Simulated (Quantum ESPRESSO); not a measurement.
# CdS (F-43m): phonons against volume

Wanted: mode Grüneisen parameters of CdS and a free-energy fit over volumes.

Main program and level: Quantum ESPRESSO 7.5; DFT PBE+D3(BJ), scalar-relativistic, plane waves, GBRV ultrasoft pseudopotentials.

## (1) The starting structure

Symmetry: F-43m, No. 216, cubic system. The conventional cell has a = 5.833 Å, b = 5.833 Å, c = 5.833 Å, α = 90.00°, β = 90.00°, γ = 90.00°. Nearest to Cd lie 4 S at 2.53 Å. Nearest to S lie 4 Cd at 2.53 Å. Farther neighbours and most contacts between anions are not listed.

## (2) Probe on a coarse mesh

Before spending time, one coarse run tells the gap and the pressure of the starting cell.

Input file probe.in:

```
 &control
    calculation='scf',
    prefix='x',
    outdir='./tmp',
    pseudo_dir='./pseudo',
    tprnfor=.true.,
    tstress=.true.,
    verbosity='high',
 /
 &system
    ibrav=0,
    nat=2,
    ntyp=2,
    ecutwfc=40.0,
    ecutrho=240.0,
    occupations='smearing',
    smearing='gaussian',
    degauss=0.01,
    vdw_corr='grimme-d3',
    dftd3_version=4,
    dftd3_threebody=.false.,
 /
 &electrons
    conv_thr=1.0d-07,
    mixing_beta=0.7,
    electron_maxstep=100,
 /
ATOMIC_SPECIES
 Cd    112.4140  Cd.upf
 S      32.0600  S.upf
CELL_PARAMETERS angstrom
     0.000000000    2.916500000    2.916500000
     2.916500000    0.000000000    2.916500000
     2.916500000    2.916500000    0.000000000
ATOMIC_POSITIONS crystal
 Cd     0.000000000   0.000000000   0.000000000
 S      0.250000000   0.250000000   0.250000000
K_POINTS automatic
 6 6 6 0 0 0
```

The run is started by

```console
OMP_NUM_THREADS=1 mpirun -n 8 pw.x -nk 8 -in probe.in > probe.out
```

The program printed:

```text
Program PWSCF v.7.5

     This program is part of the open-source Quantum ESPRESSO suite
     for quantum simulation of materials; please cite
         "P. Giannozzi et al., J. Phys.:Condens. Matter 21 395502 (2009);
         "P. Giannozzi et al., J. Phys.:Condens. Matter 29 465901 (2017);
         "P. Giannozzi et al., J. Chem. Phys. 152 154105 (2020);
     in publications or presentations arising from this work. More details at

     Message from routine setup:
     using ibrav=0 with symmetry is DISCOURAGED, use correct ibrav instead

     G-vector sticks info
     --------------------
     sticks:   dense  smooth     PW     G-vecs:    dense   smooth      PW
     Sum        1003     673    211                20875    11575    1989

     Using Slab Decomposition

     bravais-lattice index     =            0
     lattice parameter (alat)  =       7.7943  a.u.
     unit-cell volume          =     334.8209 (a.u.)^3
     number of atoms/cell      =            2
     number of atomic types    =            2
     number of electrons       =        18.00
     number of Kohn-Sham states=           13
     kinetic-energy cutoff     =      40.0000  Ry
     charge density cutoff     =     240.0000  Ry
     scf convergence threshold =      1.0E-07
     mixing beta               =       0.7000
     number of iterations used =            8  plain     mixing
     Exchange-correlation=  SLA  PW   PBX  PBC
                           (   1   4   3   4   0   0   0)

     celldm(1)=   7.794277  celldm(2)=   0.000000  celldm(3)=   0.000000
     celldm(4)=   0.000000  celldm(5)=   0.000000  celldm(6)=   0.000000

     crystal axes: (cart. coord. in units of alat)
               a(1) = (   0.000000   0.707107   0.707107 )
               a(2) = (   0.707107   0.000000   0.707107 )
               a(3) = (   0.707107   0.707107   0.000000 )

     reciprocal axes: (cart. coord. in units 2 pi/alat)
               b(1) = ( -0.707107  0.707107  0.707107 )
               b(2) = (  0.707107 -0.707107  0.707107 )
               b(3) = (  0.707107  0.707107 -0.707107 )

     PseudoPot. # 1 for Cd read from file:
     ./pseudo/Cd.upf
     Pseudo is Ultrasoft + core correction, Zval = 12.0
     Using radial grid of  889 points,  6 beta functions with:
                l(1) =   0
                l(2) =   0
                l(3) =   1
                l(4) =   1
                l(5) =   2
                l(6) =   2
     Q(r) pseudized with  6 coefficients,  rinner =    1.000   1.000   1.000
                                                       1.000   1.000

     PseudoPot. # 2 for S  read from file:
     ./pseudo/S.upf
     Pseudo is Ultrasoft + core correction, Zval =  6.0
     Using radial grid of  907 points,  6 beta functions with:
                l(1) =   0
                l(2) =   0
                l(3) =   1
                l(4) =   1
                l(5) =   2
                l(6) =   2
     Q(r) pseudized with  8 coefficients,  rinner =    1.300   1.300   1.300
                                                       1.300   1.300

     atomic species   valence    mass     pseudopotential
     Cd               12.00   112.41400     Cd( 1.00)
     S                 6.00    32.06000     S ( 1.00)

     24 Sym. Ops. (no inversion) found

                                    s                        frac. trans.

      isym =  1     identity

 cryst.   s( 1) = (     1          0          0      )
                  (     0          1          0      )
                  (     0          0          1      )

 cart.    s( 1) = (  1.0000000 -0.0000000  0.0000000 )
                  ( -0.0000000  1.0000000  0.0000000 )
                  ( -0.0000000  0.0000000  1.0000000 )

      isym =  2     180 deg rotation - cart. axis [0,0,1]

 cryst.   s( 2) = (     0          1         -1      )
                  (     1          0         -1      )
                  (     0          0         -1      )

 cart.    s( 2) = ( -1.0000000  0.0000000  0.0000000 )
                  (  0.0000000 -1.0000000  0.0000000 )
                  (  0.0000000 -0.0000000  1.0000000 )

      isym =  3     180 deg rotation - cart. axis [0,1,0]

 cryst.   s( 3) = (     0         -1          1      )
                  (     0         -1          0      )
                  (     1         -1          0      )

 cart.    s( 3) = ( -1.0000000 -0.0000000 -0.0000000 )
                  (  0.0000000  1.0000000 -0.0000000 )
                  (  0.0000000  0.0000000 -1.0000000 )

      isym =  4     180 deg rotation - cart. axis [1,0,0]

 cryst.   s( 4) = (    -1          0          0      )
                  (    -1          0          1      )
                  (    -1          1          0      )

 cart.    s( 4) = (  1.0000000  0.0000000 -0.0000000 )
                  ( -0.0000000 -1.0000000 -0.0000000 )
                  ( -0.0000000 -0.0000000 -1.0000000 )

      isym =  5     120 deg rotation - cart. axis [-1,-1,-1]

 cryst.   s( 5) = (     0          0          1      )
[...]
cart.    s( 5) = (  0.0000000  1.0000000 -0.0000000 )
[...]
isym =  6     120 deg rotation - cart. axis [-1,1,1]

 cryst.   s( 6) = (     1         -1          0      )
[...]
cart.    s( 6) = ( -0.0000000 -1.0000000 -0.0000000 )
[...]
isym =  7     120 deg rotation - cart. axis [1,1,-1]

 cryst.   s( 7) = (    -1          1          0      )
[...]
cart.    s( 7) = ( -0.0000000  1.0000000  0.0000000 )
[...]
isym =  8     120 deg rotation - cart. axis [1,-1,1]

 cryst.   s( 8) = (     0          0         -1      )
[...]
cart.    s( 8) = (  0.0000000 -1.0000000  0.0000000 )
[...]
isym =  9     120 deg rotation - cart. axis [1,1,1]

 cryst.   s( 9) = (     0          1          0      )
[...]
cart.    s( 9) = ( -0.0000000  0.0000000  1.0000000 )
[...]
isym = 10     120 deg rotation - cart. axis [-1,1,-1]

 cryst.   s(10) = (    -1          0          1      )
[...]
cart.    s(10) = (  0.0000000 -0.0000000  1.0000000 )
[...]
isym = 11     120 deg rotation - cart. axis [1,-1,-1]

 cryst.   s(11) = (     1          0         -1      )
[...]
cart.    s(11) = (  0.0000000  0.0000000 -1.0000000 )
[...]
isym = 12     120 deg rotation - cart. axis [-1,-1,1]

 cryst.   s(12) = (     0         -1          0      )
[...]
k = 0.3536 0.1179-0.1179 (  1426 PWs)   bands (ev):

    -6.4399  -1.9696  -1.9354  -1.7797  -1.5813  -1.5624   2.7627   4.6189
     4.6636   9.2653  11.0171  12.8390  13.4254

     occupation numbers
     1.0000   1.0000   1.0000   1.0000   1.0000   1.0000   1.0000   1.0000
     1.0000   0.0000   0.0000   0.0000   0.0000

          k =-0.2357-0.4714 0.4714 (  1435 PWs)   bands (ev):

    -6.2970  -1.9429  -1.9067  -1.6353  -1.5598  -1.2083   1.5008   4.1110
     4.5576   9.5005  11.6132  13.1675  13.2770

     occupation numbers
     1.0000   1.0000   1.0000   1.0000   1.0000   1.0000   1.0000   1.0000
     1.0000   0.0000   0.0000   0.0000   0.0000

          k =-0.1179-0.3536 0.3536 (  1427 PWs)   bands (ev):

    -6.3324  -1.9431  -1.9326  -1.6090  -1.6019  -1.3299   1.8166   3.9645
     4.8555   9.5281  11.8775  12.7047  13.0682

     occupation numbers
     1.0000   1.0000   1.0000   1.0000   1.0000   1.0000   1.0000   1.0000
     1.0000   0.0000   0.0000   0.0000   0.0000

          k = 0.0000-0.2357 0.2357 (  1416 PWs)   bands (ev):

[...]
occupation numbers
[...]
k = 0.4714 0.0000-0.0000 (  1427 PWs)   bands (ev):

[...]
occupation numbers
[...]
k =-0.1179-0.5893 0.5893 (  1435 PWs)   bands (ev):

[...]
occupation numbers
[...]
k =-0.0000-0.4714 0.4714 (  1430 PWs)   bands (ev):

[...]
occupation numbers
[...]
k =-0.7071 0.0000 0.0000 (  1428 PWs)   bands (ev):

    -6.1953  -1.8736  -1.7348  -1.7348  -1.5164  -1.1616   1.6598   3.7296
     3.7296   9.1806   9.9758  14.8139  16.3783

     occupation numbers
     1.0000   1.0000   1.0000   1.0000   1.0000   1.0000   1.0000   1.0000
     1.0000   0.0000   0.0000   0.0000   0.0000

          k =-0.2357-0.4714 0.7071 (  1429 PWs)   bands (ev):

    -6.2990  -1.8963  -1.8885  -1.7018  -1.5643  -1.3158   2.0995   3.6243
     4.3689  10.2067  10.9345  12.3826  14.4632

     occupation numbers
     1.0000   1.0000   1.0000   1.0000   1.0000   1.0000   1.0000   1.0000
     1.0000   0.0000   0.0000   0.0000   0.0000

          k =-0.1179-0.3536 0.5893 (  1430 PWs)   bands (ev):

    -6.2301  -1.8924  -1.8493  -1.6446  -1.5860  -1.0483   1.6326   3.3128
     4.0656  10.5200  11.2286  12.6636  14.4316

     occupation numbers
     1.0000   1.0000   1.0000   1.0000   1.0000   1.0000   1.0000   1.0000
     1.0000   0.0000   0.0000   0.0000   0.0000

          k =-0.7071 0.2357 0.0000 (  1430 PWs)   bands (ev):

    -6.1965  -1.8581  -1.8111  -1.6819  -1.5620  -1.0178   1.6935   3.4314
     3.5026  10.3542  10.7124  13.7910  14.0029

     occupation numbers
     1.0000   1.0000   1.0000   1.0000   1.0000   1.0000   1.0000   1.0000
     1.0000   0.0000   0.0000   0.0000   0.0000

     the Fermi energy is     6.1968 ev

!    total energy              =    -138.95973099 Ry
     estimated scf accuracy    <       0.00000005 Ry
     smearing contrib. (-TS)   =      -0.00000000 Ry
     internal energy E=F+TS    =    -138.95973099 Ry

     The total energy is F=E-TS. E is the sum of the following terms:
     one-electron contribution =     -38.36016187 Ry
     hartree contribution      =      32.67192948 Ry
     xc contribution           =     -47.88002162 Ry
     ewald contribution        =     -85.34640033 Ry
     DFT-D3 Dispersion         =      -0.04507666 Ry

     convergence has been achieved in   7 iterations

     negative rho (up, down):  2.343E-02 0.000E+00

     Forces acting on atoms (cartesian axes, Ry/au):

     atom    1 type  1   force =    -0.00000000    0.00000000    0.00000000
     atom    2 type  2   force =     0.00000000    0.00000000    0.00000000
     The non-local contrib.  to forces
     atom    1 type  1   force =     0.00000000   -0.00000000    0.00000000
     atom    2 type  2   force =     0.00000000   -0.00000000   -0.00000000
     The ionic contribution  to forces
     atom    1 type  1   force =    -0.00000000    0.00000000   -0.00000000
     atom    2 type  2   force =     0.00000000   -0.00000000    0.00000000
     The local contribution  to forces
     atom    1 type  1   force =     0.00000000   -0.00000000   -0.00000000
     atom    2 type  2   force =    -0.00000000   -0.00000000   -0.00000000
     The core correction contribution to forces
     atom    1 type  1   force =    -0.00000000    0.00000000   -0.00000000
     atom    2 type  2   force =    -0.00000000    0.00000000   -0.00000000
     The Hubbard contrib.    to forces
     atom    1 type  1   force =     0.00000000    0.00000000    0.00000000
     atom    2 type  2   force =     0.00000000    0.00000000    0.00000000
     The SCF correction term to forces
     atom    1 type  1   force =     0.00000000   -0.00000000    0.00000000
     atom    2 type  2   force =     0.00000000   -0.00000000   -0.00000000

     DFT-D3 dispersion contribution to forces:
     atom    1 type  1   force =     0.00000000    0.00000000   -0.00000000
     atom    2 type  2   force =    -0.00000000   -0.00000000    0.00000000

     Total force =     0.000000     Total SCF correction =     0.000000

     DFT-D3 dispersion Force =     0.000000

     Computing stress (Cartesian axis) and pressure

     negative rho (up, down):  2.343E-02 0.000E+00
          total   stress  (Ry/bohr**3)                   (kbar)     P=        6.06
   0.00004117  -0.00000000  -0.00000000            6.06       -0.00       -0.00
  -0.00000000   0.00004117  -0.00000000           -0.00        6.06       -0.00
  -0.00000000  -0.00000000   0.00004117           -0.00       -0.00        6.06

     kinetic stress (kbar)  10414.68      0.00      0.00
                               -0.00  10414.68      0.00
                                0.00      0.00  10414.68

     local   stress (kbar)    752.12      0.00      0.00
                                0.00    752.12      0.00
                                0.00      0.00    752.12

     nonloc. stress (kbar)    468.53     -0.00     -0.00
                               -0.00    468.53      0.00
                               -0.00      0.00    468.53

     hartree stress (kbar)   4784.85      0.00     -0.00
                                0.00   4784.85      0.00
                               -0.00      0.00   4784.85

     exc-cor stress (kbar)   8672.13     -0.00      0.00
                               -0.00   8672.13      0.00
                                0.00      0.00   8672.13

     corecor stress (kbar) -12564.82     -0.00     -0.00
                               -0.00 -12564.82      0.00
                               -0.00      0.00 -12564.82

     ewald   stress (kbar) -12499.11     -0.00     -0.00
                               -0.00 -12499.11      0.00
                               -0.00      0.00 -12499.11

     hubbard stress (kbar)      0.00      0.00      0.00
                                0.00      0.00      0.00
                                0.00      0.00      0.00

     DFT-D   stress (kbar)    -22.34      0.00      0.00
[...]
XDM     stress (kbar)      0.00      0.00      0.00
[...]
dft-nl  stress (kbar)      0.00      0.00      0.00
                                0.00      0.00      0.00
                                0.00      0.00      0.00

     TS-vdW  stress (kbar)      0.00      0.00      0.00
                                0.00      0.00      0.00
                                0.00      0.00      0.00

     MDB     stress (kbar)      0.00      0.00      0.00
                                0.00      0.00      0.00
                                0.00      0.00      0.00

     3D-RISM stress (kbar)      0.00      0.00      0.00
                                0.00      0.00      0.00
                                0.00      0.00      0.00

     Writing all to output data dir ./tmp/x.save/ :
     XML data file, charge density, pseudopotentials, collected wavefunctions

   JOB DONE.
```

The job ended after 3.9 s (8 MPI ranks of Intel Xeon at 2.70GHz, shared host).

Numbers from this step:

```yaml
volume_per_atom: 24.81 Å³
pressure: 0.606 GPa
gap_on_the_k_mesh: 1.113 eV
```

The start is under 0.61 GPa at this level and looks like an insulator or semiconductor on this mesh.

(Continued in part 2 of 9.)

[Logs are printed without paths, hosts, clocks, repeated set-up lines and the standing remarks that a program may print on its own settings, such as how far it seeks lower states.]

[Hosts, paths, dates, database ids (printed as entryN), source tags and the programs' standing remarks are cut or masked in the printed files.]

[A step with changed settings may run another functional than the one named; its input shows which.]

[Of the runs on displaced cells, only some may be shown.]
